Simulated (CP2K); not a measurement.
Two runs for the F K edge of fluorosilane. Run A: CP2K XAS_TDP, all-electron GAPW, PBEh(45%), aug-pc-2, TDA, no relativity. Run B differs in one setting.

First lines with a strength over 0.0015. A:

```tsv
atom	energy (eV)	states	strength, one atom
F1 (bonded to Si)	681.46	1	0.0098
	683.22	1	0.0041
	683.44	2	0.0147
	684.27	1	0.0023
	685.10	2	0.0099
```

B:

```tsv
atom	energy (eV)	states	strength, one atom
F1 (bonded to Si)	686.80	1	0.0098
	688.56	1	0.0040
	688.77	2	0.0146
	689.61	1	0.0023
	690.44	2	0.0098
```

**Question.** Which was it: scalar relativity switched on, GW2X switched on, the functional, the basis?

GW2X switched on. GW2X shifts an atom's lines together and keeps their spacings. Against PBEh(45%) in aug-pc-2, the leading line moves by +5.34 eV, to 686.80 eV.

Wall times of the underlying runs (CP2K, core-level spectrum, PBEh(45%), all-electron, FH3Si, 5 atoms, basis aug-pc-2): 2 runs, 26 to 54 s each, on 2 threads of Arm Neoverse V1, shared host.

[Banner, clock and machine lines of the logs are left out without a mark of their own.]

[Logs are printed without paths, hosts, clocks, repeated set-up lines and the standing remarks that a program may print on its own settings, such as how far it seeks lower states.]

[Hosts, paths, dates, database ids (printed as entryN), source tags and the programs' standing remarks are cut or masked in the printed files.]
